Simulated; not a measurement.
# Band gap of InTe (GaSe-type monolayer) from density functionals to GW

Aim: the gap of InTe (GaSe-type monolayer) at several levels of theory on one structure, with the time that each takes.

Method: density functionals, hybrids and G0W0, plane waves, PAW.

Report form: the programs' logs are mostly left out.

In doubt: masses and optical values from hybrid runs of this build are listed as unsure (step 7), which bears on the screening that GW takes from such a start.

### Step 1. The structure

The cell holds 4 atoms: 2 In and 2 Te. Cell: a = 4.388 Å, b = 4.388 Å, c = 34.400 Å, α = 90.0°, β = 90.0°, γ = 120.0°. Vacuum lies along c.

As a file:

```cif
data_structure
_symmetry_space_group_name_H-M 'P 1'
_symmetry_Int_Tables_number 1
_cell_length_a 4.3876
_cell_length_b 4.3876
_cell_length_c 34.4000
_cell_angle_alpha 90.000
_cell_angle_beta 90.000
_cell_angle_gamma 120.000
_cell_volume 573.52
loop_
_atom_site_label
_atom_site_type_symbol
_atom_site_fract_x
_atom_site_fract_y
_atom_site_fract_z
_atom_site_occupancy
In1 In 0.33333 0.66667 0.54102 1
In2 In 0.33333 0.66667 0.45898 1
Te3 Te 0.66667 0.33333 0.58115 1
Te4 Te 0.66667 0.33333 0.41885 1
```

The structure was relaxed with PBE. The runs that relaxed it are not among those shown. Spin-orbit coupling is left out unless a step names it. The Coulomb interaction is cut off across the vacuum.

The logs state that the PAW files were generated under PBE.

### Step 2. PBE on the 6×6×1 mesh

Levels along a band path and on the mesh show where this functional puts the band edges.

This step: DFT, PBE, plane waves, PAW; PAW set soft_1.

The input, input.yaml:

```yaml
crystal:
  lattice:
    - [4.387624837, 0.0, 0.0]
    - [-2.1938124185, 3.7997945711, 0.0]
    - [0.0, 0.0, 34.4]
  atoms:
    - { symbol: In, position: [0.3333333333, 0.6666666667, 0.541019175] }
    - { symbol: In, position: [0.3333333333, 0.6666666667, 0.458980825] }
    - { symbol: Te, position: [0.6666666667, 0.3333333333, 0.5811509053] }
    - { symbol: Te, position: [0.6666666667, 0.3333333333, 0.4188490947] }
  periodic: [true, true, false]
kpoints:
  mp_grid: { grid: [6, 6, 1] }
  band_path:
    path:
      - [0, 0, 0]
      - [0.5, 0, 0]
      - [0.3333333333333, 0.3333333333333, 0]
      - [0, 0, 0]
    npoints: 10
hamiltonian:
  xc: pbe
  pseudopotentials: { kind: paw, paw: { folder: soft_1 } }
scf:
  occupations: { method: fermi_dirac, width: 0.02 }
  n_extra_bands: 5
output:
  eigenvalues: true
  forces: true
  stress: true
  write_density: true
  write_potential: true
  elf: true
  volumetric_format: npy
```

The run is started by

```console
> dft run input.yaml --threads 3 --pin off --max-ram 92160MiB --backend cuda --events-out ev --progress --plain --runs-dir out --devices 1 --max-vram 13GiB
```

Wall time 13 s (1 × NVIDIA H100 80GB HBM3 (shared by 6 runs) with 3 threads of AMD EPYC 7R13 (Zen 3), shared host); peak memory 1.1 GiB.

Numbers from this step:

```yaml
filled_bands: 29
gap: 1.325 eV
valence_top_at: k = (0.067, 0.067, 0.000)
conduction_bottom_at: Γ
least_direct_gap: 1.379 eV
cell_height: 34.4 Å
thickness_between_outer_atoms: 5.583 Å
ionisation_potential_top_face: 5.403 eV
electron_affinity_top_face: 4.077 eV
```

Over mesh and path the gap is 1.325 eV, from k = (0.067, 0.067, 0.000) to k = Γ. The least direct gap found is 1.379 eV, at k = Γ. On the 6×6×1 mesh alone the same run gives 1.356 eV, so that mesh misses an edge of PBE: 1.356 − 1.325 = +0.031 eV.

### Step 3. PBE+SOC on the 6×6×1 mesh

This run has two-component orbitals with spin-orbit coupling.

This step: DFT, PBE with spin-orbit coupling, plane waves, PAW; PAW set soft_1.

input.yaml, the sections that differ from step 2:

```yaml
hamiltonian:
  xc: pbe
  pseudopotentials: { kind: paw_fr, paw: { folder: soft_1 } }
scf:
  occupations: { method: fixed }
  n_extra_bands: 10
magnetization:
  noncollinear: true
  spin_orbit: true
output:
  eigenvalues: true
  forces: true
  stress: true
# crystal, kpoints: as in step 2
```

It took 15 s on 1 × NVIDIA H100 80GB HBM3 (shared by 6 runs) with 3 threads; peak memory 1.9 GiB.

This step gave:

| Item | Value |
| --- | --- |
| filled bands | 58 |
| gap | 1.222 eV |
| valence top at | k = (0.033, 0.033, 0.000) |
| conduction bottom at | Γ |
| least direct gap | 1.228 eV |
| cell height | 34.4 Å |
| thickness between outer atoms | 5.583 Å |
| ionisation potential (top face) | 5.271 eV |
| electron affinity (top face) | 4.050 eV |

Over mesh and path the gap is 1.222 eV, from k = (0.033, 0.033, 0.000) to k = Γ. The least direct gap found is 1.228 eV, at k = Γ. On the 6×6×1 mesh alone the same run gives 1.228 eV, so that mesh misses an edge of PBE+SOC: 1.228 − 1.222 = +0.006 eV. PBE+SOC against PBE: 1.222 − 1.325 = −0.103 eV. Mesh, set of files and cutoff are the same, but the valence top lies at another k point, so this need not be the shift of one pair of states.

### Step 4. HSE06 on the 6×6×1 mesh

HSE06 mixes in a quarter of exact exchange at short range.

This step: DFT, HSE06, plane waves, PAW; PAW set soft_1.

The input, input.yaml:

```yaml
crystal:
  lattice:
    - [4.387624837, 0.0, 0.0]
    - [-2.1938124185, 3.7997945711, 0.0]
    - [0.0, 0.0, 34.4]
  atoms:
    - { symbol: In, position: [0.3333333333, 0.6666666667, 0.541019175] }
    - { symbol: In, position: [0.3333333333, 0.6666666667, 0.458980825] }
    - { symbol: Te, position: [0.6666666667, 0.3333333333, 0.5811509053] }
    - { symbol: Te, position: [0.6666666667, 0.3333333333, 0.4188490947] }
  periodic: [true, true, false]
kpoints:
  mp_grid: { grid: [6, 6, 1] }
  band_path:
    path:
      - [0.0, 0.0, 0.0]
      - [0.5, 0.0, 0.0]
      - [0.3333333333, 0.3333333333, 0.0]
      - [0.0666666667, 0.0666666667, 0.0]
    npoints: 1
hamiltonian:
  xc: hse06
  pseudopotentials: { kind: paw, paw: { folder: soft_1 } }
scf:
  occupations: { method: fixed }
  n_extra_bands: 5
  convergence: { dr2_threshold: 1.0e-10 }
output:
  eigenvalues: true
```

Run time: 39 s. Hardware: 1 × NVIDIA H100 80GB HBM3 (shared by 6 runs) with 3 threads; peak memory 1.7 GiB.

Numbers from this step:

| Item | Value |
| --- | --- |
| gap | 1.992 eV |
| valence top at | k = (0.067, 0.067, 0.000) |
| conduction bottom at | Γ |
| least direct gap | 2.031 eV |
| ionisation potential (top face) | 5.866 eV |
| electron affinity (top face) | 3.874 eV |
| exact-exchange fraction | 0.25 |

Over mesh and listed points the gap is 1.992 eV, from k = (0.067, 0.067, 0.000) to k = Γ. The least direct gap found is 2.031 eV, at k = Γ. On the 6×6×1 mesh alone the same run gives 2.030 eV, so that mesh misses an edge of HSE06: 2.030 − 1.992 = +0.038 eV. HSE06 against PBE: 1.992 − 1.325 = +0.667 eV, with the same mesh, files and cutoff, and both edges at the same k points.

### Step 5. PBE0 on the 6×6×1 mesh

PBE0 mixes in a quarter of exact exchange at all distances.

This step: DFT, PBE0, plane waves, PAW; PAW set soft_1.

Edit input.yaml of step 4 so:

```diff
@@ -21,3 +21,3 @@
 hamiltonian:
-  xc: hse06
+  xc: pbe0
   pseudopotentials: { kind: paw, paw: { folder: soft_1 } }
@@ -26,4 +26,7 @@
   n_extra_bands: 5
-  convergence: { dr2_threshold: 1.0e-10 }
 output:
   eigenvalues: true
+  write_density: true
+  write_potential: true
+  elf: true
+  volumetric_format: npy
```

Elapsed: 35 s, on 1 × NVIDIA H100 80GB HBM3 (shared by 6 runs) with 3 threads; peak memory 1.8 GiB.

Numbers from this step:

```
gap                             : 2.620 eV
valence top at                  : k = (0.067, 0.067, 0.000)
conduction bottom at            : Γ
least direct gap                : 2.661 eV
ionisation potential (top face) : 6.203 eV
electron affinity (top face)    : 3.583 eV
exact-exchange fraction         : 0.25
```

Over mesh and listed points the gap is 2.620 eV, from k = (0.067, 0.067, 0.000) to k = Γ. The least direct gap found is 2.661 eV, at k = Γ. On the 6×6×1 mesh alone the same run gives 2.657 eV, so that mesh misses an edge of PBE0: 2.657 − 2.620 = +0.037 eV. PBE0 against HSE06: 2.620 − 1.992 = +0.628 eV, with the same mesh, files and cutoff, and both edges at the same k points. The program's warnings for this run: xc potential rough in thin density.

### Step 6. G0W0@PBE, 6×6×1 mesh, 1502 empty bands, screening to 110 eV, PAW set soft_1 files

G0W0 replaces the xc potential by a self-energy built once from the orbitals of the start. Levels are corrected in the window of bands that the input names, at points of the mesh.

This step: G0W0 on PBE, plane waves, PAW; PAW set soft_1.

The input, input.yaml:

```yaml
crystal:
  lattice:
    - [4.387624837, 0.0, 0.0]
    - [-2.1938124185, 3.7997945711, 0.0]
    - [0.0, 0.0, 34.4]
  atoms:
    - { symbol: In, position: [0.3333333333, 0.6666666667, 0.541019175] }
    - { symbol: In, position: [0.3333333333, 0.6666666667, 0.458980825] }
    - { symbol: Te, position: [0.6666666667, 0.3333333333, 0.5811509053] }
    - { symbol: Te, position: [0.6666666667, 0.3333333333, 0.4188490947] }
  periodic: [true, true, false]
kpoints:
  mp_grid: { grid: [6, 6, 1] }
hamiltonian:
  xc: pbe
  pseudopotentials: { kind: paw, paw: { folder: soft_1 } }
scf:
  occupations: { method: fixed }
  convergence: { dr2_threshold: 1.0e-10 }
gw:
  n_empty_bands: 1502
  ecut_chi: 110.0
  qp_bands: [v2, c2]
  qp_kpoints: band_edges
  screening: { model: contour_deformation }
```

Elapsed: 91 s, on 1 × NVIDIA H100 80GB HBM3 (shared by 6 runs) with 3 threads; peak memory 6.1 GiB.

Numbers from this step:

| Quantity | Value |
| --- | --- |
| bands summed | 1531 |
| plane waves in the screening matrix | 1523 |
| G0W0 gap over the corrected points | 2.360 eV |
| k of the valence top | 0, 0.1667, 0 |
| k of the conduction bottom | 0, 0, 0 |
| starting gap on the mesh | 1.356 eV |
| Z at the valence top | 0.7337 |
| Z at the conduction bottom | 0.7578 |
| least direct G0W0 gap over the corrected points | 2.377 eV |

Over all 7 irreducible mesh points the G0W0 gap is 2.360 eV, from k = (0.000, 0.167, 0.000) to k = Γ. The PBE gap of this run on the mesh is 1.356 eV. The two states that bound the G0W0 gap lie that far apart at the start, so the correction of the gap is 2.360 − 1.356 = +1.004 eV.

### Step 7. G0W0@HSE06, 6×6×1 mesh, 698 empty bands, screening to 66 eV, PAW set soft_1 files

This step: G0W0 on HSE06, plane waves, PAW; PAW set soft_1.

Edit input.yaml of step 6 so:

```diff
@@ -14,3 +14,3 @@
 hamiltonian:
-  xc: pbe
+  xc: hse06
   pseudopotentials: { kind: paw, paw: { folder: soft_1 } }
@@ -18,6 +18,5 @@
   occupations: { method: fixed }
-  convergence: { dr2_threshold: 1.0e-10 }
 gw:
-  n_empty_bands: 1502
-  ecut_chi: 110.0
+  n_empty_bands: 698
+  ecut_chi: 66.0
   qp_bands: [v2, c2]
```

Wall time 2.2 min (1 × NVIDIA H100 80GB HBM3 (shared by 6 runs) with 3 threads); peak memory 3.5 GiB; 2.8 min of CPU time.

This step gave:

* bands summed: 727
* plane waves in the screening matrix: 651
* G0W0 gap over the corrected points: 2.823 eV
* k of the valence top: 0, 0.1667, 0
* k of the conduction bottom: 0, 0, 0
* starting gap on the mesh: 2.030 eV
* Z at the valence top: 0.7729
* Z at the conduction bottom: 0.7948
* least direct G0W0 gap over the corrected points: 2.836 eV

Over 6 of 7 irreducible mesh points the G0W0 gap is 2.823 eV, from k = (0.000, 0.167, 0.000) to k = Γ. The HSE06 gap of this run on the mesh is 2.030 eV. The two states that bound the G0W0 gap lie that far apart at the start, so the correction of the gap is 2.823 − 2.030 = +0.793 eV. G0W0@HSE06 against G0W0@PBE with 727 bands (a further run, in the table below): 2.823 − 2.381 = +0.442 eV, with the same mesh, files and cutoffs, and both edges at the same k points.

### Step 8. Gap and time by level

Each gap is the least one over the points named; times are wall times on shared hosts, not benchmarks. A G0W0 time includes the run's own self-consistent start. Runs with listed points see these and the mesh alone, so an edge that moves elsewhere is missed. Rows marked * are further runs, not shown as steps, whose inputs differ from the G0W0 step on the same start in the columns given; solver thresholds can differ too.

```csv
level,mesh,"files, cutoff","bands summed, screening",points,gap (eV),valence top,conduction bottom,least direct gap (eV),time
PBE,6×6×1,"soft_1 PAW, 420 eV",-,mesh and path,1.325,"(0.067, 0.067, 0.000)",Γ,1.379,13 s
PBE+SOC,6×6×1,"soft_1 PAW, 420 eV",-,mesh and path,1.222,"(0.033, 0.033, 0.000)",Γ,1.228,15 s
HSE06,6×6×1,"soft_1 PAW, 420 eV",-,mesh and listed points,1.992,"(0.067, 0.067, 0.000)",Γ,2.031,39 s
PBE0,6×6×1,"soft_1 PAW, 420 eV",-,mesh and listed points,2.620,"(0.067, 0.067, 0.000)",Γ,2.661,35 s
G0W0@PBE*,6×6×1,"soft_1 PAW, 420 eV","275, 33 eV",all 7 irreducible mesh points,2.387,"(0.000, 0.167, 0.000)",Γ,2.428,23 s
G0W0@PBE*,6×6×1,"soft_1 PAW, 420 eV","727, 66 eV",all 7 irreducible mesh points,2.381,"(0.000, 0.167, 0.000)",Γ,2.403,50 s
G0W0@PBE,6×6×1,"soft_1 PAW, 420 eV","1531, 110 eV",all 7 irreducible mesh points,2.360,"(0.000, 0.167, 0.000)",Γ,2.377,91 s
G0W0@PBE*,6×6×1,"soft_1 PAW, 420 eV","2789, 165 eV",all 7 irreducible mesh points,2.319,"(0.000, 0.167, 0.000)",Γ,2.335,6.3 min
G0W0@PBE*,9×9×1,"soft_1 PAW, 420 eV","727, 66 eV",10 of 12 irreducible mesh points,2.413,"(0.000, 0.111, 0.000)",Γ,2.467,2.9 min
G0W0@PBE*,3×3×1,"soft_1 PAW, 420 eV","727, 66 eV",2 of 3 irreducible mesh points,1.869,Γ,Γ,1.869,23 s
G0W0@HSE06,6×6×1,"soft_1 PAW, 420 eV","727, 66 eV",6 of 7 irreducible mesh points,2.823,"(0.000, 0.167, 0.000)",Γ,2.836,2.2 min
```

### Step 9. Outcome

```json
{
 "PBE, over mesh and path": "1.325 eV",
 "PBE+SOC, over mesh and path": "1.222 eV",
 "HSE06, over mesh and listed points": "1.992 eV",
 "PBE0, over mesh and listed points": "2.620 eV",
 "G0W0@PBE (1531 bands, 6×6×1), over all 7 irreducible mesh points": "2.360 eV",
 "G0W0@HSE06, over 6 of 7 irreducible mesh points": "2.823 eV",
 "known limits": "finite bands, screening cutoff and k mesh; no spin-orbit coupling in G0W0; d shells not analysed; screening cutoff under 40 eV in some runs"
}
```

What this shows: The rows run from 1.222 eV (PBE+SOC) to 2.823 eV (G0W0@HSE06). They differ in mesh, bands and screening cutoff of G0W0 and the points over which the gap was sought as well as in level, so only pairs that share these are like for like. HSE06 against PBE: 1.992 − 1.325 = +0.667 eV, with the same mesh, files and cutoff, and both edges at the same k points. PBE0 against HSE06: 2.620 − 1.992 = +0.628 eV, with the same mesh, files and cutoff, and both edges at the same k points. G0W0@HSE06 against G0W0@PBE with 727 bands: 2.823 − 2.381 = +0.442 eV, with the same mesh, files and cutoffs, and both edges at the same k points. G0W0@PBE (1531 bands, 6×6×1) moves the gap of its own start on the mesh by 2.360 − 1.356 = +1.004 eV, between the same two levels. Over mesh and path, PBE puts the valence top at k = (0.067, 0.067, 0.000), where no G0W0 correction was computed. The G0W0 gap over the whole zone is therefore not known from this run; at its settings it can only be equal to or under the 2.360 eV found, and no correction is carried over from another point. For the start itself the gap is 1.325 eV over mesh and path and 1.356 eV on the mesh of the G0W0 run. G0W0@HSE06 moves the gap of its own start on the mesh by 2.823 − 2.030 = +0.793 eV, between the same two levels. Over mesh and listed points, HSE06 puts the valence top at k = (0.067, 0.067, 0.000), where no G0W0 correction was computed. The G0W0 gap over the whole zone is therefore not known from this run; at its settings it can only be equal to or under the 2.823 eV found, and no correction is carried over from another point. For the start itself the gap is 1.992 eV over mesh and listed points and 2.030 eV on the mesh of the G0W0 run. What spin-orbit coupling does to the G0W0 levels was not computed, so no sum with the G0W0 gap is formed. For G0W0@PBE: from 275 bands and 33 eV to 2789 bands and 165 eV the gap moves by 2.319 − 2.387 = −0.068 eV (rung by rung 2.387, 2.381, 2.360, 2.319 eV); bands and screening cutoff rise together, so their parts are not told apart. A line in one over the bands through the two highest rungs gives 2.319 + (2.319 − 2.360) × 1531 / (2789 − 1531) = 2.269 eV, and through the pair below 2.360 + (2.360 − 2.381) × 727 / (1531 − 727) = 2.341 eV. The two differ by 0.072 eV, not under the 0.030 eV asked, so the law does not hold well over these rungs and the limit is not known. The other G0W0 rows are shown at one basis each (727 bands), so their distance from the limit is not known here. With the 9×9×1 mesh in place of the 6×6×1 mesh and all else as in the G0W0@PBE row with 727 bands, the gap differs by 2.413 − 2.381 = +0.032 eV, and that of the start by 1.327 − 1.356 = −0.029 eV; an edge lies at another k point, so this need not be the shift of one pair of states. With the 3×3×1 mesh in place of the 6×6×1 mesh and all else as in the G0W0@PBE row with 727 bands, the gap differs by 1.869 − 2.381 = −0.512 eV, and that of the start by 1.378 − 1.356 = +0.022 eV; an edge lies at another k point, so this need not be the shift of one pair of states. For the further run with 2789 bands on the 6×6×1 mesh, the program warns: eigensolver not converged; subspace factor gpu capped. The G0W0 runs are scalar-relativistic. One-shot GW is known to converge slowly in bands for compounds with shallow d shells. The cell holds In; the filling of the d shell and its place against the gap were not analysed here. G0W0 is shown with one set of atomic data (soft_1 PAW), so the error from the files is not known here. A screening cutoff under 40 eV is crude: G0W0@PBE with 275 bands at 33 eV.

[Paths, hosts, dates, memory and timing lines, banners, echoed tables and standing remarks are left out of the program output.]

[Logs are printed without paths, hosts, clocks, repeated set-up lines and the standing remarks that a program may print on its own settings, such as how far it seeks lower states.]

[Runs of the session that timed out or met a known fault of the program may be left out.]

[Cells called generated may have been cut or substituted from an entry of the Crystallography Open Database or the Materials Project.]

[Hosts, paths, dates, database ids (printed as entryN), source tags and the programs' standing remarks are cut or masked in the printed files.]
